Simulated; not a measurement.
# Structural relaxation of random alloy of the diamond Si-Ge line, x = 0.625 (64 atoms)

How does random alloy of the diamond Si-Ge line, x = 0.625 (64 atoms) relax, and what do bonds, charges and levels look like afterwards?

Calculated with an electronic-structure code; Kohn-Sham DFT, PBE, PAW (set soft_2), plane waves.

**1. Starting point**

The cell holds 64 atoms: 40 Ge and 24 Si. Its edges and angles: a = 11.302 Å, b = 11.302 Å, c = 11.302 Å, α = 90.0°, β = 90.0°, γ = 90.0°. It derives from Si (diamond Si-Ge) and Ge, repeated 2×2×2. Diamond Si-Ge: 64 atoms, 40 of 64 Si sites given to Ge at random, cell and internal coordinates interpolated linearly between the end members (Vegard's rule); not relaxed, displaced by a Gaussian of 0.02 Å. Lattice constants are starting values near those of PBE.

Limits known from the start: The host structure and its lattice constant were typed by rule, without a check against the phase diagram. Only the Γ point is sampled in the main run, in a cell whose shortest periodic width is 11 Å.

**2. Single point at the start**

The forces at the start show how far the geometry lies from a minimum of this functional.

File input.yaml:

```yaml
crystal:
  lattice:
    - [11.30175, 0.0, 0.0]
    - [0.0, 11.30175, 0.0]
    - [0.0, 0.0, 11.30175]
  atoms:
    - { symbol: Ge, position: [0.99926, 0.9999, 0.99622] }
    - { symbol: Ge, position: [0.1279, 0.12183, 0.12351] }
    - { symbol: Ge, position: [0.00089, 0.2478, 0.24813] }
    - { symbol: Si, position: [0.12339, 0.37598, 0.37906] }
    - { symbol: Ge, position: [0.25007, 0.99802, 0.25095] }
    - { symbol: Ge, position: [0.37395, 0.12497, 0.37708] }
    - { symbol: Si, position: [0.24868, 0.25002, 0.99845] }
    - { symbol: Ge, position: [0.37472, 0.37545, 0.12325] }
    - { symbol: Si, position: [0.9994, 0.99958, 0.49887] }
    - { symbol: Si, position: [0.1229, 0.12248, 0.62473] }
    - { symbol: Ge, position: [0.99952, 0.25395, 0.74569] }
    - { symbol: Ge, position: [0.1252, 0.37566, 0.87741] }
    - { symbol: Ge, position: [0.25089, 0.99851, 0.75] }
    - { symbol: Ge, position: [0.37596, 0.12445, 0.87636] }
    - { symbol: Si, position: [0.24669, 0.25306, 0.5026] }
    - { symbol: Si, position: [0.37441, 0.37608, 0.62508] }
    - { symbol: Ge, position: [0.99853, 0.50016, 0.00177] }
    - { symbol: Ge, position: [0.12433, 0.62434, 0.12487] }
    - { symbol: Si, position: [0.00077, 0.75226, 0.24888] }
    - { symbol: Si, position: [0.1259, 0.87538, 0.37171] }
    - { symbol: Ge, position: [0.24926, 0.49977, 0.24993] }
    - { symbol: Ge, position: [0.37558, 0.62139, 0.37508] }
    - { symbol: Si, position: [0.2488, 0.74745, 0.00093] }
    - { symbol: Ge, position: [0.3763, 0.87384, 0.12649] }
    - { symbol: Ge, position: [0.99932, 0.50012, 0.49806] }
    - { symbol: Ge, position: [0.1278, 0.62029, 0.62484] }
    - { symbol: Ge, position: [0.00123, 0.7464, 0.74966] }
    - { symbol: Ge, position: [0.12486, 0.87646, 0.87721] }
    - { symbol: Ge, position: [0.24929, 0.49755, 0.75242] }
    - { symbol: Si, position: [0.37716, 0.62418, 0.87562] }
    - { symbol: Ge, position: [0.25068, 0.751, 0.50036] }
    - { symbol: Si, position: [0.37749, 0.87192, 0.62684] }
    - { symbol: Ge, position: [0.50067, 0.99962, 0.00208] }
    - { symbol: Ge, position: [0.62085, 0.12706, 0.12568] }
    - { symbol: Si, position: [0.49799, 0.25077, 0.24946] }
    - { symbol: Ge, position: [0.62958, 0.37825, 0.37578] }
    - { symbol: Ge, position: [0.74873, 0.99897, 0.24942] }
    - { symbol: Si, position: [0.87401, 0.1234, 0.37395] }
    - { symbol: Si, position: [0.74951, 0.24909, 0.99876] }
    - { symbol: Si, position: [0.87336, 0.37951, 0.12239] }
    - { symbol: Ge, position: [0.49819, 0.00077, 0.49943] }
    - { symbol: Si, position: [0.62575, 0.12641, 0.62723] }
    - { symbol: Ge, position: [0.50133, 0.24824, 0.75196] }
    - { symbol: Si, position: [0.62188, 0.3748, 0.87412] }
    - { symbol: Ge, position: [0.74812, 0.00105, 0.74968] }
    - { symbol: Ge, position: [0.8768, 0.12238, 0.8765] }
    - { symbol: Ge, position: [0.75088, 0.25022, 0.49749] }
    - { symbol: Ge, position: [0.87455, 0.37226, 0.62131] }
    - { symbol: Si, position: [0.5058, 0.50172, 0.00317] }
    - { symbol: Ge, position: [0.62424, 0.62623, 0.12623] }
    - { symbol: Ge, position: [0.50106, 0.75001, 0.2496] }
    - { symbol: Ge, position: [0.62134, 0.87608, 0.37575] }
    - { symbol: Si, position: [0.75198, 0.49951, 0.25308] }
    - { symbol: Si, position: [0.87421, 0.62278, 0.37666] }
    - { symbol: Si, position: [0.74917, 0.74778, 0.00022] }
    - { symbol: Ge, position: [0.87634, 0.87543, 0.12588] }
    - { symbol: Si, position: [0.50727, 0.50145, 0.50271] }
    - { symbol: Si, position: [0.62149, 0.62565, 0.62637] }
    - { symbol: Ge, position: [0.49936, 0.74845, 0.7507] }
    - { symbol: Ge, position: [0.62444, 0.87395, 0.87703] }
    - { symbol: Si, position: [0.75236, 0.50054, 0.7492] }
    - { symbol: Ge, position: [0.87591, 0.62647, 0.87612] }
    - { symbol: Ge, position: [0.74743, 0.7494, 0.50064] }
    - { symbol: Ge, position: [0.8761, 0.8767, 0.62634] }
kpoints:
  mp_grid: { grid: [1, 1, 1] }
hamiltonian:
  xc: pbe
scf:
  occupations: { method: fermi_dirac, width: 0.025 }
output:
  forces: true
```

On the command line:

```
> dft run input.yaml --threads 4 --pin off --max-ram 8192MiB --backend cpu --events-out ev --progress --plain --runs-dir out
```

Numbers of over 12 decimals in the logs are rounded to 6 here.

The program printed:

```text
Engine: dft, aarch64-unknown-linux-gnu
Pseudopotentials: kind: paw
Pseudopotential: Ge, paw, valence charge 14, recommended cutoff 420 eV (normal), Ge.paw
Pseudopotential: Si, paw, valence charge 4, recommended cutoff 420 eV (normal), Si.paw
[... 5 lines on functional and potentials left out ...]
Crystal: 64 atoms, lattice volume = 1443.567 Å³
Basis set: ecut = 420 eV, 28257 PW (Γ), exchange–correlation on 160×160×160 points (8 copies of the dense FFT grid, shifted against one another)
Bands: 392, of which v1, the nominal top of the filled ones, is band 328 counted from 1 (327 counted from 0)
Symmetry: 1 space group operations
Space group: P1 (ITA 1), of the structure as read, at distance tolerance 1.1e-4 Å
k-points: 1
[... 5 lines on functional and potentials left out ...]
Initial density: superposition of atomic densities (neutral atoms: chi_scale 0, normalization atom), corrected by the library's trained network
Initial wavefunctions: pseudopotential atomic-orbital guess
Functional: x = pbe(κ = 0.804, μ = 0.219515), c = pbe(β = 0.066725)
SCF iter   1: F=—  HF=-187048.735611 eV  |F-HF|=—  |Δ(HF+E_count)|=         —  Δρ=2.07e-3  dr2=6.76e-2  ethr=1.77e-3  ⟨swp⟩=5.0  Hψ=1373  notcnv=0  defer=35
preconditioner: auto → Resta (q_TF=auto, 2.392 Å⁻¹)  ε∞=2.6  [insulator: Δε(μ)=0.410 eV  Ē_g=19.642 eV  σ=0.025 eV  W_gap=1.00  n_scr=340 (ndim 8)  ℏωp=25.0 eV  f_vac=0.024  D(μ)=0.06/eV (n_scr^D=0)  ε∞_Penn≈2.6]
SCF iter   2: F=—  HF=-187048.709307 eV  |F-HF|=—  |Δ(HF+E_count)|=   2.63e-2  Δρ=9.87e-4  dr2=1.80e-2  ethr=1.03e-5  ⟨swp⟩=2.0  Hψ=779  notcnv=0  defer=35
SCF iter   3: F=—  HF=-187048.706326 eV  |F-HF|=—  |Δ(HF+E_count)|=   2.98e-3  Δρ=5.31e-4  dr2=5.81e-3  ethr=2.75e-6  ⟨swp⟩=2.0  Hψ=675  notcnv=0  defer=23
automatic band count: iteration 3 solves 380 bands in place of 392: the levels show a gap, and the empty bands left out lie too high to hold charge; the band table lists the bands solved (type scf.n_extra_bands for more)
SCF iter   4: F=—  HF=-187048.706241 eV  |F-HF|=—  |Δ(HF+E_count)|=   8.58e-5  Δρ=1.43e-4  dr2=3.45e-4  ethr=8.85e-7  ⟨swp⟩=2.0  Hψ=458  notcnv=0  defer=23
SCF iter   5: F=—  HF=-187048.706302 eV  |F-HF|=—  |Δ(HF+E_count)|=   6.10e-5  Δρ=5.54e-5  dr2=2.37e-4  ethr=5.26e-8  ⟨swp⟩=2.0  Hψ=675  notcnv=0  defer=23
SCF iter   6: F=—  HF=-187048.706303 eV  |F-HF|=—  |Δ(HF+E_count)|=   1.29e-6  Δρ=3.03e-5  dr2=1.48e-5  ethr=3.61e-8  ⟨swp⟩=2.0  Hψ=422  notcnv=0  defer=23
SCF iter   7: F=—  HF=-187048.706715 eV  |F-HF|=—  |Δ(HF+E_count)|=   4.12e-4  Δρ=9.96e-6  dr2=2.56e-6  ethr=2.26e-9  ⟨swp⟩=2.0  Hψ=675  notcnv=0  defer=23
SCF iter   8: F=—  HF=-187048.706715 eV  |F-HF|=—  |Δ(HF+E_count)|=   8.28e-7  Δρ=4.59e-6  dr2=2.57e-7  ethr=3.91e-10  ⟨swp⟩=2.0  Hψ=672  notcnv=0  defer=23
SCF iter   9: F=-187048.706715 eV  HF=-187048.706715 eV  |F-HF|=3.66e-8  |Δ(HF+E_count)|=   2.71e-8  Δρ=1.32e-6  dr2=6.39e-8  ethr=1.52e-11  ⟨swp⟩=4.0  Hψ=1096  notcnv=0
SCF 1 converged in 9 iterations: F = -187048.706715 eV  dr2 = 6.39e-8
  greatest PAW one-centre occupation: 0.998 electrons in one spin orbital (limit 2), on the Ge atom at site 0 (counted from 0), in its partial waves of l = 2
SCF converged after 9 iterations
Free energy (F): -187048.706715 eV
Harris-Foulkes:  -187048.706715 eV  (|F-HF|=3.66e-8)
Internal energy: -187048.706338 eV  (E = F + TS)
E sigma→0 (E₀):  -187048.706527 eV
Entropy (-TS):   -0.000377 eV (-0.006 meV/atom)
Fermi energy:    7.562967 eV
--- Per-component energies (eV) ---
  E_band       = -6323.353346
  E_kinetic    = 5411.587006
  E_local      = -114747.638713  (includes V_loc(G=0)·N_el)
  E_nonlocal   = 17376.414600
  E_hartree    = 50976.602644
  E_xc         = -4329.989464
  E_vxc        = -3684.983729  (∫ρ·V_xc dr)
  E_paw        = -93129.922669  (= ΣΔE_a)
  E_vpaw       = -12631.972132  (= ΣTr[D̂ρ^β])
  E_aug_tail   = 0.012713  (compensation charges beyond the density's cutoff)
  E_ewald      = -48605.772455
  E_smearing   = -0.000377  (= −TS)
  E_closure    = 0.000000  (closes the sum)
  Σ components = -187048.706715   (vs F -187048.706715, Δ=0.00e0)
--- Forces (eV/Å), atoms counted from 1 ---
  atom   1  Ge     0.21547187    -0.12478857     0.71407437
  atom   2  Ge    -0.04136938     0.40256739    -0.27347322
  atom   3  Ge    -0.31806648     0.53503901     0.27609263
  atom   4  Si     0.26857943    -0.42461816    -0.46577395
  atom   5  Ge     0.04738685    -0.04178172     0.11271578
  atom   6  Ge    -0.27744553     0.82125402    -0.12548783
  atom   7  Si     0.28472230    -0.12115601     0.16153697
  atom   8  Ge     0.21932445    -0.18744777    -0.22669442
  atom   9  Si     0.25897949     0.18047589    -0.33734201
  atom  10  Si     0.19232523     0.26080873    -0.41025116
  atom  11  Ge     0.35977584    -0.84075842     0.41066904
  atom  12  Ge    -0.11343298    -0.39214286     0.04701882
  atom  13  Ge     0.02340324     0.05158980    -0.45240983
  atom  14  Ge    -0.37170245     0.16810375     0.14631424
[...]
atom  63  Ge     0.11191536    -0.28102328     0.07907924
  atom  64  Ge     0.08326165    -0.13836385    -0.36740904
  max |Σ_I F_I| component: 1.48e-5 eV/Å
```

It took 14 s on 4 threads of Arm Neoverse V1, shared host; peak memory 1.8 GiB.

The run gave:

```
free energy            : -187048.7067 eV
free energy per atom   : -2922.6360 eV/atom
SCF cycles             : 9
r.m.s. force component : 0.3728 eV/Å
longest force          : 1.135 eV/Å
Fermi energy           : 7.563 eV
```

The r.m.s. force component of 0.37 eV/Å sets the starting point.

Length of the force by element:

| element | coordination | atoms | mean length of the force (eV/Å) | spread | least | most |
| --- | --- | --- | --- | --- | --- | --- |
| Ge | all | 40 | 0.563 | 0.273 | 0.0667 | 1.13 |
| Si | all | 24 | 0.640 | 0.223 | 0.201 | 1.05 |

**3. Cell and atoms relaxed**

Cell and atoms are freed together, to release stress as well as forces.

input.yaml: that of step 2 with these lines changed.

```diff
@@ -15 +15,5 @@
   forces: true
+relax:
+  f_tol: 0.04
+  max_steps: 150
+  cell: {}
```

The program printed:

```text
[...]
Crystal: 64 atoms, lattice volume = 1443.567 Å³
Basis set: ecut = 420 eV, 28257 PW (Γ), exchange–correlation on 160×160×160 points (8 copies of the dense FFT grid, shifted against one another)
Bands: 394, of which v1, the nominal top of the filled ones, is band 328 counted from 1 (327 counted from 0)
Symmetry: 1 space group operations
[...]
k-points: 1
[...]
SCF iter   1: F=—  HF=-187048.735562 eV  |F-HF|=—  |Δ(HF+E_count)|=         —  Δρ=2.07e-3  dr2=6.76e-2  ethr=1.77e-3  ⟨swp⟩=6.0  Hψ=1392  notcnv=0  defer=28
[...]
SCF iter   9: F=-187048.706715 eV  HF=-187048.706715 eV  |F-HF|=3.69e-8  |Δ(HF+E_count)|=   2.64e-8  Δρ=1.33e-6  dr2=6.51e-8  ethr=1.52e-11  ⟨swp⟩=4.0  Hψ=1089  notcnv=0
SCF 1 converged in 9 iterations: F = -187048.706715 eV  dr2 = 6.51e-8
[...]
relax step   1: F+E_penalty+E_count = -187048.70671544 eV  Δ(F+E_penalty+E_count) = +0.000e0 eV  max|allowed force component| = 9.729e-1 eV/Å  Δτ_max = 0.0000 Å  P = -0.114 GPa  Ω = 1443.567 Å³  (9 SCF iters, dr2 threshold 1.00e-7 eV, accepted)
[...]
relax step   2: F+E_penalty+E_count = -187049.72863522 eV  Δ(F+E_penalty+E_count) = -1.022e0 eV  max|allowed force component| = 2.228e-1 eV/Å  Δτ_max = 0.1098 Å  P = +0.036 GPa  Ω = 1437.819 Å³  energy of the carried Pulay correction = +8.207e-4 eV  (7 SCF iters, dr2 threshold 6.40e-6 eV, accepted)
[...]
relax step   3: F+E_penalty+E_count = -187049.77819778 eV  Δ(F+E_penalty+E_count) = -4.956e-2 eV  max|allowed force component| = 1.940e-2 eV/Å  Δτ_max = 0.0311 Å  P = +0.019 GPa  Ω = 1438.230 Å³  energy of the carried Pulay correction = +7.619e-4 eV  (6 SCF iters, dr2 threshold 3.10e-6 eV, accepted)
[...]
relax step   4: F+E_penalty+E_count = -187049.77954077 eV  Δ(F+E_penalty+E_count) = -1.343e-3 eV  max|allowed force component| = 2.415e-3 eV/Å  Δτ_max = 0.0040 Å  P = -0.008 GPa  Ω = 1438.760 Å³  energy of the carried Pulay correction = +6.861e-4 eV  (6 SCF iters, dr2 threshold 4.12e-8 eV, accepted)
[...]
relax step   5: F+E_penalty+E_count = -187049.77838251 eV  Δ(F+E_penalty+E_count) = +1.158e-3 eV  max|allowed force component| = 2.405e-3 eV/Å  Δτ_max = 0.0000 Å  P = -0.008 GPa  Ω = 1438.760 Å³  stress off target by 1.28e-2 GPa  SCF on the basis re-selected at this cell (its energy is not comparable with the rows above)  (5 SCF iters)
basis re-selected at this cell: Δ(F+E_penalty+E_count) = +1.158e-3 eV, ΔP = +0.000 GPa vs the last step (what re-selecting the basis moved, of the pressure what is left beyond the Pulay correction that the steps carried, after the strain that the cell walked since its last selection, [...]
SCF converged after 5 iterations
Free energy (F): -187049.778383 eV
[...]
Internal energy: -187049.777940 eV  (E = F + TS)
E sigma→0 (E₀):  -187049.778161 eV
Entropy (-TS):   -0.000442 eV (-0.007 meV/atom)
Fermi energy:    7.573902 eV
[...]
--- Forces (eV/Å), atoms counted from 1 ---
  atom   1  Ge     0.00054788    -0.00033586     0.00075181
  atom   2  Ge    -0.00021021    -0.00059926    -0.00004939
  atom   3  Ge    -0.00060778    -0.00017843    -0.00061917
  atom   4  Si    -0.00015003    -0.00060621     0.00101828
  atom   5  Ge     0.00037914    -0.00005038    -0.00036050
  atom   6  Ge    -0.00072747    -0.00014659    -0.00010377
  atom   7  Si    -0.00040963     0.00033080    -0.00129187
  atom   8  Ge     0.00073671    -0.00007346     0.00059704
  atom   9  Si     0.00079962     0.00021393    -0.00109137
  atom  10  Si    -0.00059434    -0.00003525     0.00054854
  atom  11  Ge     0.00097473     0.00057983    -0.00057645
  atom  12  Ge     0.00111025     0.00025360    -0.00061123
  atom  13  Ge     0.00150610     0.00001868    -0.00067009
  atom  14  Ge    -0.00024456     0.00044679     0.00106816
[...]
atom  63  Ge     0.00172359     0.00028527     0.00049933
  atom  64  Ge    -0.00033230    -0.00034915     0.00116460
  max |Σ_I F_I| component: 1.52e-6 eV/Å
--- Stress (GPa, compression-positive) ---
       -0.007387       0.003711      -0.000282
        0.003711      -0.004926      -0.002235
       -0.000282      -0.002235      -0.012020
  P = ⅓ Tr σ = -0.0081 GPa (-0.081 kbar)
--- Relaxed structure (4 steps of the walk, 4 accepted, 1 SCFs on fresh bases) ---
  F+E_penalty+E_count = -187049.77838251 eV   max|allowed force component| = 2.405e-3 eV/Å   (the final SCF, on the basis selected at the relaxed cell)
  cell:  # Å, volume = 1438.7597 Å³
    - [11.290047, -0.000643735, -0.000698203]
    - [-0.000643735, 11.289591, 0.000398824]
    - [-0.000698203, 0.000398824, 11.287930]
  atoms:
    - { symbol: Ge, position: [1.000163, 0.999153, 1.000701] }
    - { symbol: Ge, position: [0.125923, 0.127886, 0.124580] }
    - { symbol: Ge, position: [-0.00229509, 0.252039, 0.252782] }
    - { symbol: Si, position: [0.125583, 0.372485, 0.377514] }
[...]
- { symbol: Ge, position: [0.877370, 0.877429, 0.621368] }
```

Run time: 63 s. Hardware: 4 threads; peak memory 1.8 GiB.

The steps of the relaxation:

| step | energy less that of the first step (eV) | largest force component (eV/Å) | pressure (GPa) | volume (Å³) |
| --- | --- | --- | --- | --- |
| 1 | 0.0000 | 0.9729 | -0.11 | 1443.57 |
| 2 | -1.0219 | 0.2228 | 0.04 | 1437.82 |
| 3 | -1.0715 | 0.0194 | 0.02 | 1438.23 |
| 4 | -1.0728 | 0.0024 | -0.01 | 1438.76 |
| 5* | -1.0717 | 0.0024 | -0.01 | 1438.76 |

Relaxation steps marked * repeat the geometry before them on a plane-wave basis chosen anew for their cell, so energy and pressure can jump there.

| cell as run | before | after | change |
| --- | --- | --- | --- |
| a (Å) | 11.302 | 11.290 | -0.1 % |
| b (Å) | 11.302 | 11.290 | -0.1 % |
| c (Å) | 11.302 | 11.288 | -0.1 % |
| volume (Å³/atom) | 22.56 | 22.48 | -0.3 % |

The atoms that moved most (Å, as changes of fractional coordinates times the final cell):

| atom | dx | dy | dz | length |
| --- | --- | --- | --- | --- |
| Si39 | -0.009 | 0.091 | 0.026 | 0.095 |
| Si49 | -0.049 | -0.028 | -0.075 | 0.094 |
| Si61 | -0.087 | -0.014 | 0.017 | 0.090 |
| Ge46 | -0.052 | 0.071 | 0.012 | 0.088 |
| Si57 | -0.076 | -0.038 | 0.010 | 0.086 |
| Ge50 | 0.041 | -0.057 | -0.047 | 0.084 |
| Ge62 | -0.076 | -0.032 | -0.016 | 0.084 |
| Ge63 | 0.035 | -0.072 | -0.009 | 0.081 |

The relaxation changed the energy by -16.7 meV/atom, and atoms moved by 0.06 Å r.m.s., 0.095 Å at most.

**4. Distances and neighbours after relaxation**

Bonds before and after, by the cutoffs listed below:

| pair | bonds before | bonds after | mean before (Å) | mean after (Å) | spread before (Å) | spread after (Å) |
| --- | --- | --- | --- | --- | --- | --- |
| Ge-Ge | 51 | 51 | 2.448 | 2.479 | 0.025 | 0.008 |
| Ge-Si | 58 | 58 | 2.447 | 2.432 | 0.030 | 0.011 |
| Si-Si | 19 | 19 | 2.448 | 2.391 | 0.033 | 0.008 |

Density 4.13 g/cm³, 22.48 Å³ an atom.

g(r), total and by pair (bins of 0.1 Å):

| r (Å) | total | Ge-Ge | Ge-Si | Si-Si |
| --- | --- | --- | --- | --- |
| 2.25 | 0.00 | 0.00 | 0.00 | 0.00 |
| 2.35 | 1.59 | 0.00 | 0.00 | 11.30 |
| 2.45 | 10.40 | 11.90 | 11.70 | 2.03 |
| 2.55 | 0.00 | 0.00 | 0.00 | 0.00 |
| 2.65 | 0.00 | 0.00 | 0.00 | 0.00 |
| 2.75 | 0.00 | 0.00 | 0.00 | 0.00 |
| 2.85 | 0.00 | 0.00 | 0.00 | 0.00 |
| 2.95 | 0.00 | 0.00 | 0.00 | 0.00 |
| 3.05 | 0.00 | 0.00 | 0.00 | 0.00 |
| 3.15 | 0.00 | 0.00 | 0.00 | 0.00 |
| 3.25 | 0.00 | 0.00 | 0.00 | 0.00 |
| 3.35 | 0.00 | 0.00 | 0.00 | 0.00 |
| 3.45 | 0.00 | 0.00 | 0.00 | 0.00 |
| 3.55 | 0.00 | 0.00 | 0.00 | 0.00 |
| 3.65 | 0.00 | 0.00 | 0.00 | 0.00 |
| 3.75 | 0.00 | 0.00 | 0.00 | 0.00 |
| 3.85 | 0.07 | 0.00 | 0.16 | 0.00 |
| 3.95 | 7.25 | 6.21 | 7.48 | 9.39 |
| 4.05 | 6.15 | 7.03 | 6.16 | 3.67 |
| 4.15 | 0.00 | 0.00 | 0.00 | 0.00 |
| 4.25 | 0.00 | 0.00 | 0.00 | 0.00 |
| 4.35 | 0.00 | 0.00 | 0.00 | 0.00 |
| 4.45 | 0.00 | 0.00 | 0.00 | 0.00 |
| 4.55 | 0.38 | 0.27 | 0.57 | 0.00 |
| 4.65 | 6.11 | 6.14 | 6.00 | 6.42 |
| 4.75 | 3.29 | 3.13 | 3.62 | 2.67 |
| 4.85 | 0.02 | 0.00 | 0.05 | 0.00 |
| 4.95 | 0.00 | 0.00 | 0.00 | 0.00 |
| 5.05 | 0.00 | 0.00 | 0.00 | 0.00 |
| 5.15 | 0.00 | 0.00 | 0.00 | 0.00 |
| 5.25 | 0.00 | 0.00 | 0.00 | 0.00 |
| 5.35 | 0.00 | 0.00 | 0.00 | 0.00 |
| 5.45 | 0.00 | 0.00 | 0.00 | 0.00 |
| 5.55 | 0.52 | 0.51 | 0.54 | 0.51 |
| 5.65 | 2.51 | 2.33 | 2.77 | 2.12 |
| 5.75 | 0.34 | 0.39 | 0.29 | 0.36 |
| 5.85 | 0.00 | 0.00 | 0.00 | 0.00 |
| 5.95 | 0.00 | 0.00 | 0.00 | 0.00 |
| 6.05 | 0.73 | 0.66 | 0.74 | 0.86 |
| 6.15 | 4.09 | 4.01 | 4.10 | 4.32 |
| 6.25 | 0.85 | 1.03 | 0.77 | 0.61 |
| 6.35 | 0.00 | 0.00 | 0.00 | 0.00 |
| 6.45 | 0.00 | 0.00 | 0.00 | 0.00 |
| 6.55 | 0.00 | 0.00 | 0.00 | 0.00 |

Bonds by pair of elements; cutoffs follow the first minimum of g(r), held within bounds set by covalent radii, and pairs that aren't listed don't count as bonded:

| pair A-B | cutoff (Å) | bonds | mean length (Å) | spread (Å) | shortest (Å) | B about A | A about B |
| --- | --- | --- | --- | --- | --- | --- | --- |
| Ge-Ge | 2.88 | 51 | 2.48 | 0.008 | 2.46 | 2.55 | 2.55 |
| Ge-Si | 2.83 | 58 | 2.43 | 0.011 | 2.41 | 1.45 | 2.42 |
| Si-Si | 2.83 | 19 | 2.39 | 0.008 | 2.38 | 1.58 | 1.58 |

How many atoms have how many bonded neighbours:

| element | mean | 4 |
| --- | --- | --- |
| Ge | 4 | 40 |
| Si | 4 | 24 |

Bond angles (no mean is given where the spread exceeds 20°):

| angle | count | mean (°) | spread (°) |
| --- | --- | --- | --- |
| Ge-Ge-Si | 114 | 110 | 1 |
| Ge-Ge-Ge | 96 | 109 | 1 |
| Ge-Si-Si | 70 | 109 | 0.9 |
| Ge-Si-Ge | 52 | 109 | 1 |
| Si-Ge-Si | 30 | 111 | 0.8 |

Rings of the network by King's shortest-path rule, up to 12 atoms, one path for each pair of neighbours; H, halogens, alkali and alkaline-earth atoms are left out, and the last column divides by all other atoms, bonded or not:

| ring size (atoms) | rings | per network atom |
| --- | --- | --- |
| 6 | 128 | 2 |

For some of the pairs, g(r) has its first main peak near 2.48 Å (Ge-Ge), 2.43 Å (Ge-Si) and 2.38 Å (Si-Si). By these cutoffs all Ge atoms have 4 and all Si atoms have 4 bonded neighbours. The Ge-Ge-Si angle averages 110° with a spread of 1.0°. All rings counted have 6 atoms.

[end of part 1 of 3]

[Logs are printed without paths, hosts, clocks, repeated set-up lines and the standing remarks that a program may print on its own settings, such as how far it seeks lower states.]

[Hosts, paths, dates, database ids (printed as entryN), source tags and the programs' standing remarks are cut or masked in the printed files.]
